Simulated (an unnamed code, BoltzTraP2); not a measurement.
# Carriers in NaLiH2 (invented, CuAu-ordered zincblende type), part 2 of 3

Wanted: the gap, valleys, effective masses and constant-relaxation-time transport of NaLiH2 (invented, CuAu-ordered zincblende type).

unnamed code; DFT PBE, scalar-relativistic, plane waves, PAW.

So far, gap on the ground-state mesh (eV): step 2 (a first look on a coarse mesh) 3.66; step 3 (relaxing cell and atoms, k-mesh 6×6×6, smearing width 0.02 eV) 3.61; step 4 (relaxing cell and atoms, k-mesh 8×8×6, smearing width 0.02 eV) 3.62. The relaxed cell has a = 3.373, c = 4.764 Å (conventional setting).

### Step 5. Tighter thresholds

The runs that follow take small differences, which need a base closer to rest than an ordinary relaxation gives.

File input.yaml:

```yaml
crystal:
  lattice:
    - [3.3731129512, 0.0, 0.0]
    - [0.0, 3.3731129512, 0.0]
    - [0.0, 0.0, 4.7639117055]
  atoms:
    - { symbol: Li, position: [0.0, 0.0, 0.0] }
    - { symbol: Na, position: [0.5, 0.5, 0.5] }
    - { symbol: H, position: [0.0, 0.5, 0.2052573455] }
    - { symbol: H, position: [0.5, 0.0, 0.7947426545] }
kpoints:
  mp_grid: { grid: [8, 8, 6] }
hamiltonian:
  xc: pbe
scf:
  occupations: { method: fixed }
output:
  forces: true
  stress: true
  eigenvalues: true
relax:
  adjacent_minimum: "off"
  f_tol: 0.001
  max_steps: 60
  cell: { stress_tol: 0.01 }
```

Launch:

```console
> dft run input.yaml --threads 2 --pin off --max-ram 5120MiB --backend cpu --events-out ev --progress --plain --runs-dir out
```

Numbers of over 12 decimals in the logs are rounded to 6 here.

What it wrote:

```text
[...]
Crystal: 4 atoms, lattice volume = 54.203 Å³
Basis set: ecut = 420 eV, 1055 PW (Γ), exchange–correlation on 48×48×64 points (8 copies of the dense FFT grid, shifted against one another)
Bands: 11, of which v1, the nominal top of the filled ones, is band 7 counted from 1 (6 counted from 0)
Symmetry: 8 space group operations
[...]
k-points: 60 of 384 (time reversal used)
[...]
--- Relaxed structure (6 steps of the walk, 6 accepted, 1 SCFs on fresh bases) ---
[...]
cell:  # Å, volume = 54.1299 Å³
    - [3.373542, 0.0, 0]
    - [0.0, 3.373542, 0.0]
    - [0, 0.0, 4.756258]
  atoms:
    - { symbol: Li, position: [0, 0.0, 0] }
    - { symbol: Na, position: [0.5, 0.5, 0.5] }
    - { symbol: H, position: [0, 0.5, 0.205150] }
    - { symbol: H, position: [0.5, 0.0, 0.794850] }
[key lines of the parts left out:]
SCF converged after 5 iterations
Free energy (F): -1723.760467 eV
Fermi energy:    -0.514564 eV
P = ⅓ Tr σ = -0.0003 GPa (-0.003 kbar)
```

Wall time 9.4 s (2 threads of Arm Neoverse V2, shared host); peak memory 0.34 GiB.

Relaxation path:

```tsv
step	energy less that of the first step (eV)	largest force component (eV/Å)	pressure (GPa)	volume (Å³)
1	0.0000	0.0000	-0.03	54.20
2	0.0000	0.0012	0.00	54.14
3	0.0000	0.0017	0.00	54.12
4	0.0000	0.0002	0.00	54.12
5	0.0000	0.0002	0.00	54.13
6	0.0000	0.0003	0.00	54.13
7*	0.0000	0.0003	0.00	54.13
```

Relaxation steps marked * repeat the geometry before them on a plane-wave basis chosen anew for their cell, so energy and pressure can jump there.

Forces are held to the 8 operations that the run works with; a distortion that breaks them can't arise in this run.

```tsv
conventional cell, symmetrised	before	after	change
a (Å)	3.373	3.374	+0.0 %
b (Å)	3.373	3.374	+0.0 %
c (Å)	4.764	4.756	-0.2 %
volume (Å³/atom)	13.55	13.53	-0.1 %
```

The relaxed structure:

```cif
data_structure
_symmetry_space_group_name_H-M 'P 1'
_symmetry_Int_Tables_number 1
_cell_length_a 3.3735
_cell_length_b 3.3735
_cell_length_c 4.7563
_cell_angle_alpha 90.000
_cell_angle_beta 90.000
_cell_angle_gamma 90.000
_cell_volume 54.13
loop_
_atom_site_label
_atom_site_type_symbol
_atom_site_fract_x
_atom_site_fract_y
_atom_site_fract_z
_atom_site_occupancy
Li1 Li 0.00000 0.00000 0.00000 1
Na2 Na 0.50000 0.50000 0.50000 1
H3 H 0.00000 0.50000 0.20515 1
H4 H 0.50000 0.00000 0.79485 1
```

This step gave:

```
pressure                     : -2.85e-4 GPa
volume per atom              : 13.53 Å³
gap on the ground-state mesh : 3.617 eV
```

### Step 6. Band mesh and path

A mesh of 18×18×12 points at fixed density shows where the extrema lie and feeds the interpolation.

File input.yaml:

```yaml
crystal:
  lattice:
    - [3.373541959, 0.0, 0.0]
    - [0.0, 3.373541959, 0.0]
    - [0.0, 0.0, 4.7562576046]
  atoms:
    - { symbol: Li, position: [0.0, 0.0, 0.0] }
    - { symbol: Na, position: [0.5, 0.5, 0.5] }
    - { symbol: H, position: [0.0, 0.5, 0.2051501329] }
    - { symbol: H, position: [0.5, 0.0, 0.7948498671] }
kpoints:
  mp_grid: { grid: [8, 8, 6] }
  band_path:
    path:
      - [[0.0, 0.0, 0.0], [0.0, 0.5, 0.0], [0.5, 0.5, 0.0], [0.0, 0.0, 0.0], [0.0, 0.0, 0.5], [0.0, 0.5, 0.5], [0.5, 0.5, 0.5], [0.0, 0.0, 0.5]]
      - [[0.0, 0.5, 0.0], [0.0, 0.5, 0.5]]
      - [[0.5, 0.5, 0.0], [0.5, 0.5, 0.5]]
    npoints: 8
hamiltonian:
  xc: pbe
scf:
  occupations: { method: gaussian, width: 0.01 }
  n_extra_bands: 10
output:
  eigenvalues: true
  boltztrap: { nscf_kmesh: [18, 18, 12] }
checkpoint:
  read: start.run
  write: ck
  compress: false
  write_wavefunctions: false
  write_every: 100000
```

What it wrote:

```text
Warning: checkpoint.read: basis.xc_grid differs: saved 2, current 1 (points along each axis for each point of the dense box; where the key is left out runs that use forces, runs that use the stress, dielectric runs by a finite field, finite-displacement phonons, runs of phonons.displacement_patterns under a GGA or a meta-GGA, phonons by method: dfpt, dielectric runs by the response, runs on support functions, runs on [...]
[...]
Crystal: 4 atoms, lattice volume = 54.130 Å³
Basis set: ecut = 420 eV, 1055 PW (Γ)
Bands: 17, of which v1, the nominal top of the filled ones, is band 7 counted from 1 (6 counted from 0)
Symmetry: 8 space group operations
[...]
k-points: 60 of 384 (time reversal used)
[...]
SCF iter   2: F=-1723.760446 eV  HF=-1723.760446 eV  |F-HF|=4.09e-10  |Δ(HF+E_count)|=   3.09e-9  Δρ=6.01e-7  dr2=7.77e-11  ethr=3.20e-12  ⟨swp⟩=3.5  Hψ=2370  notcnv=0
SCF 1 converged in 2 iterations: F = -1723.760446 eV  dr2 = 7.77e-11
[...]
NSCF: frozen V_eff on 75 k-points
[...]
SCF converged after 2 iterations
Free energy (F): -1723.760446 eV
[...]
Internal energy: -1723.760446 eV  (E = F + TS)
E sigma→0 (E₀):  -1723.760446 eV
Fermi energy:    1.293775 eV
[...]
--- Band table (eV; the first three rows and the last of 60) ---
  k-point 0: bands = [... 3 lower, -22.4226, -22.4077, -3.8013, -0.5813, 4.9802, 7.6410, 9.2101, 9.2101, ... 6 higher]
  k-point 1: bands = [... 3 lower, -22.4226, -22.4081, -3.6578, -0.9363, 5.2121, 8.1871, 9.3162, 9.3162, ... 6 higher]
  k-point 2: bands = [... 3 lower, -22.4225, -22.4090, -3.2413, -1.7135, 5.6761, 8.5363, 9.5756, 9.5756, ... 6 higher]
  k-point 59: bands = [... 3 lower, -22.4729, -22.3938, -0.6501, -0.6501, 5.0691, 5.8889, 5.8889, 6.4184, ... 6 higher]
```

It took 9.2 s on 2 threads; peak memory 0.39 GiB.

Numbers from this step:

* free energy: -1723.7604 eV

Electronic bands along the path, in eV, zero at the Fermi level of the run; v1 is the highest filled band, c1 the lowest empty one:

```tsv
point	v2	v1	c1	c2	c3	c4
Γ	-5.09	-1.88	3.69	6.35	7.92	7.92
halfway	-4.49	-1.87	3.48	4.77	6.64	8.58
X	-3.13	-2.75	3.16	4.16	6.80	6.95
halfway	-2.67	-2.45	3.70	4.46	5.93	7.40
M	-2.08	-2.08	3.74	4.23	6.62	6.62
halfway	-3.92	-1.81	4.20	4.21	5.87	7.03
Γ	-5.09	-1.88	3.69	6.35	7.92	7.92
halfway	-4.78	-2.60	4.14	7.42	7.96	8.14
Z	-4.01	-3.69	4.66	6.80	8.45	8.45
halfway	-3.56	-3.15	2.88	4.54	8.86	9.15
R	-2.81	-2.56	1.81	2.10	10.38	10.56
halfway	-2.42	-2.27	2.37	2.89	7.16	7.48
A	-1.94	-1.94	3.77	4.59	4.59	5.12
halfway	-3.13	-2.70	2.63	4.51	6.83	7.04
Z	-4.01	-3.69	4.66	6.80	8.45	8.45
jump to X	-3.13	-2.75	3.16	4.16	6.80	6.95
halfway	-2.98	-2.66	2.38	2.90	8.55	8.79
R	-2.81	-2.56	1.81	2.10	10.38	10.56
jump to M	-2.08	-2.08	3.74	4.23	6.62	6.62
halfway	-2.02	-2.02	3.76	4.58	5.30	5.30
A	-1.94	-1.94	3.77	4.59	4.59	5.12
```

The electronic bands as a text plot (rows in eV, shown from -5.1 to 6.5 only):

```
    6.3 |     +  +  +         +     +          + ++   ++     +
    5.8 |+   +    ++  +  +   +               +  ++   +        +
    5.3 | +             +            +        ++    +
    4.8 |  +++         +    +     +           +++              ++
    4.3 |     +++++++++ ++++    ++ +          + + ++  ++     ++
    3.9 |+++      ++++++  ++++++    + +      + + +   +  ++   ++++
    3.4 |   +  +++                   +        + +
    2.9 |    ++                        +    ++   +  +   +++
    2.4 |                             + + +++     ++      ++
    1.9 |                              +++++               ++
    1.4 |
    1.0 |
    0.5 |
    0.0 |
   -0.5 |
   -1.0 |
   -1.5 |
   -1.9 |****       ************             *****           ****
   -2.4 |    ** ****  *         *       *****    **       ***
   -2.9 |      ***     *              *****       ***   *****
   -3.4 |     *         *        ** ***             ****
   -3.9 |    *           *         ***               ***
   -4.4 |   *             **     **
   -4.9 |***                *****
         Γ     X     M        Γ   Z      R     A       Z|X R|M  A
```

The path shows an indirect gap of 3.58 eV (valence top between M and Γ, conduction bottom between Z and R). The least direct gap is 4.37 eV.

### Step 7. Search between mesh points

An extremum need not lie on a mesh point. Small steps around each candidate give slope and curvature, and a Newton step moves towards the true extremum.

input.yaml, the sections that differ from step 6:

```yaml
kpoints:
  mp_grid: { grid: [8, 8, 6] }
output:
  eigenvalues: true
  eigenstates:
    kpoints:
      - [0.0, 0.444444444, -0.5]
      - [0.027777778, 0.444444444, -0.5]
      - [0.0, 0.472222222, -0.5]
      - [0.0, 0.444444444, -0.460836928]
      - [0.019641855, 0.464086299, -0.5]
      - [0.019641855, 0.424802589, -0.5]
      - [0.019641855, 0.444444444, -0.472307526]
      - [0.019641855, 0.444444444, -0.527692474]
      [... 30 more points cut here ...]
# crystal, hamiltonian, scf, checkpoint: as in step 6
```

What it wrote:

```text
[...]
Crystal: 4 atoms, lattice volume = 54.130 Å³
Basis set: ecut = 420 eV, 1055 PW (Γ)
Bands: 17, of which v1, the nominal top of the filled ones, is band 7 counted from 1 (6 counted from 0)
Symmetry: 8 space group operations
[...]
k-points: 60 of 384 (time reversal used)
[...]
SCF iter   2: F=-1723.760446 eV  HF=-1723.760446 eV  |F-HF|=4.09e-10  |Δ(HF+E_count)|=   3.09e-9  Δρ=6.01e-7  dr2=7.77e-11  ethr=3.20e-12  ⟨swp⟩=3.5  Hψ=2370  notcnv=0
SCF 1 converged in 2 iterations: F = -1723.760446 eV  dr2 = 7.77e-11
[...]
SCF converged after 2 iterations
Free energy (F): -1723.760446 eV
[...]
Internal energy: -1723.760446 eV  (E = F + TS)
E sigma→0 (E₀):  -1723.760446 eV
Fermi energy:    1.293775 eV
[...]
--- Band table (eV; the first three rows and the last of 60) ---
  k-point 0: bands = [... 3 lower, -22.4226, -22.4077, -3.8013, -0.5813, 4.9802, 7.6410, 9.2101, 9.2101, ... 6 higher]
  k-point 1: bands = [... 3 lower, -22.4226, -22.4081, -3.6578, -0.9363, 5.2121, 8.1871, 9.3162, 9.3162, ... 6 higher]
  k-point 2: bands = [... 3 lower, -22.4225, -22.4090, -3.2413, -1.7135, 5.6761, 8.5363, 9.5756, 9.5756, ... 6 higher]
  k-point 59: bands = [... 3 lower, -22.4729, -22.3938, -0.6501, -0.6501, 5.0691, 5.8889, 5.8889, 6.4184, ... 6 higher]
```

Elapsed: 2.2 s, on 2 threads; peak memory 0.33 GiB; 4.3 s of CPU time.

### Step 8. Search between mesh points

input.yaml, the sections that differ from step 7:

```yaml
output:
  eigenvalues: true
  eigenstates:
    kpoints:
      - [0.0, 0.452218347, -0.5]
      - [0.009259259, 0.452218347, -0.5]
      - [0.0, 0.461477606, -0.5]
      - [0.0, 0.452218347, -0.486945643]
      - [0.006547285, 0.458765632, -0.5]
      - [0.006547285, 0.445671062, -0.5]
      - [0.006547285, 0.452218347, -0.490769175]
      - [0.006547285, 0.452218347, -0.509230825]
      [... 30 more points cut here ...]
# crystal, kpoints, hamiltonian, scf, checkpoint: as in step 7
```

What it wrote:

```text
[...]
Crystal: 4 atoms, lattice volume = 54.130 Å³
Basis set: ecut = 420 eV, 1055 PW (Γ)
Bands: 17, of which v1, the nominal top of the filled ones, is band 7 counted from 1 (6 counted from 0)
Symmetry: 8 space group operations
[...]
k-points: 60 of 384 (time reversal used)
[...]
--- Band table (eV; the first three rows and the last of 60) ---
  k-point 0: bands = [... 3 lower, -22.4226, -22.4077, -3.8013, -0.5813, 4.9802, 7.6410, 9.2101, 9.2101, ... 6 higher]
  k-point 1: bands = [... 3 lower, -22.4226, -22.4081, -3.6578, -0.9363, 5.2121, 8.1871, 9.3162, 9.3162, ... 6 higher]
  k-point 2: bands = [... 3 lower, -22.4225, -22.4090, -3.2413, -1.7135, 5.6761, 8.5363, 9.5756, 9.5756, ... 6 higher]
  k-point 59: bands = [... 3 lower, -22.4729, -22.3938, -0.6501, -0.6501, 5.0691, 5.8889, 5.8889, 6.4184, ... 6 higher]
[key lines of the parts left out:]
SCF converged after 2 iterations
Free energy (F): -1723.760446 eV
Fermi energy:    1.293775 eV
```

Elapsed: 2.2 s, on 2 threads; peak memory 0.33 GiB.

### Step 9. Effective masses

Central differences along 13 directions give the curvature at each extremum. Two step lengths are used, which the caption names.

input.yaml, the sections that differ from step 8:

```yaml
output:
  eigenvalues: true
  eigenstates:
    kpoints:
      - [0.0, 0.451656008, -0.5]
      - [0.004295327, 0.451656008, -0.5]
      - [0.0, 0.455951335, -0.5]
      - [0.0, 0.451656008, -0.493944145]
      - [0.003037255, 0.454693263, -0.5]
      - [0.003037255, 0.448618753, -0.5]
      - [0.003037255, 0.451656008, -0.495717864]
      - [0.003037255, 0.451656008, -0.504282136]
      [... 151 more points cut here ...]
# crystal, kpoints, hamiltonian, scf, checkpoint: as in step 8
```

What it wrote:

```text
[...]
Crystal: 4 atoms, lattice volume = 54.130 Å³
Basis set: ecut = 420 eV, 1055 PW (Γ)
Bands: 17, of which v1, the nominal top of the filled ones, is band 7 counted from 1 (6 counted from 0)
Symmetry: 8 space group operations
[...]
k-points: 60 of 384 (time reversal used)
[...]
SCF iter   2: F=-1723.760446 eV  HF=-1723.760446 eV  |F-HF|=4.09e-10  |Δ(HF+E_count)|=   3.09e-9  Δρ=6.01e-7  dr2=7.77e-11  ethr=3.20e-12  ⟨swp⟩=3.5  Hψ=2370  notcnv=0
SCF 1 converged in 2 iterations: F = -1723.760446 eV  dr2 = 7.77e-11
[...]
SCF converged after 2 iterations
Free energy (F): -1723.760446 eV
[...]
Internal energy: -1723.760446 eV  (E = F + TS)
E sigma→0 (E₀):  -1723.760446 eV
Fermi energy:    1.293775 eV
[...]
--- Band table (eV; the first three rows and the last of 60) ---
  k-point 0: bands = [... 3 lower, -22.4226, -22.4077, -3.8013, -0.5813, 4.9802, 7.6410, 9.2101, 9.2101, ... 6 higher]
  k-point 1: bands = [... 3 lower, -22.4226, -22.4081, -3.6578, -0.9363, 5.2121, 8.1871, 9.3162, 9.3162, ... 6 higher]
  k-point 2: bands = [... 3 lower, -22.4225, -22.4090, -3.2413, -1.7135, 5.6761, 8.5363, 9.5756, 9.5756, ... 6 higher]
  k-point 59: bands = [... 3 lower, -22.4729, -22.3938, -0.6501, -0.6501, 5.0691, 5.8889, 5.8889, 6.4184, ... 6 higher]
```

The job ended after 4.5 s (2 threads; peak memory 0.33 GiB).

This step gave:

- gap: 3.576 eV
- least direct gap at the extrema: 4.363 eV

Principal masses from central differences at 0.008 and 0.03 1/Å; none where several bands meet, where no mass tensor could be fitted or where the gap at the point is too small for a parabola. Band extrema:

```tsv
band	point	k1	k2	k3	valleys in the zone	degeneracy	E - E_VBM (eV)	direct gap there (eV)	m1 (m_e)	m2 (m_e)	m3 (m_e)	DOS mass of one valley (m_e)	conductivity mass (m_e)	non-parabolicity (1/eV)
conduction	(0,0.45,-0.5)	0	0.4517	-0.5	4	1	3.576	4.363	0.543	0.819	1.46	0.866	0.801	-
valence	Γ-M 0.40	0.2001	0.2001	0	4	1	0	5.906	0.873	2.11	4.07	1.95	1.61	-
valence	A	-0.5	-0.5	-0.5	1	2	-0.1529	5.719	-	-	-	-	-	-
```

Cartesian directions of the cell. Directional masses, by row:

```tsv
band	point	branch from the edge	offset from the edge (eV)	m along 100 (m_e)	m along 010 (m_e)	m along 001 (m_e)	m along 110 (m_e)	m along 101 (m_e)	m along 011 (m_e)	m along 111 (m_e)
conduction	(0,0.45,-0.5)	1	0	1.46	0.541	0.818	0.794	1.05	0.655	0.801
valence	Γ-M 0.40	1	0	2.76	2.76	0.874	4.12	1.32	1.32	1.83
valence	A	1	0	1.89	1.89	4.59	3.35	2.67	2.67	3.71
valence	A	2	0	1.25	1.25	4.59	0.955	1.96	1.96	1.29
```

The refined gap is 3.576 eV, 41 meV under the value on the ground-state mesh, which misses an extremum.

[end of part 2 of 3]

[Launcher and loader lines and one remark on files are left out of these logs.]

[Logs are printed without paths, hosts, clocks, repeated set-up lines and the standing remarks that a program may print on its own settings, such as how far it seeks lower states.]

[Hosts, paths, dates, database ids (printed as entryN), source tags and the programs' standing remarks are cut or masked in the printed files.]
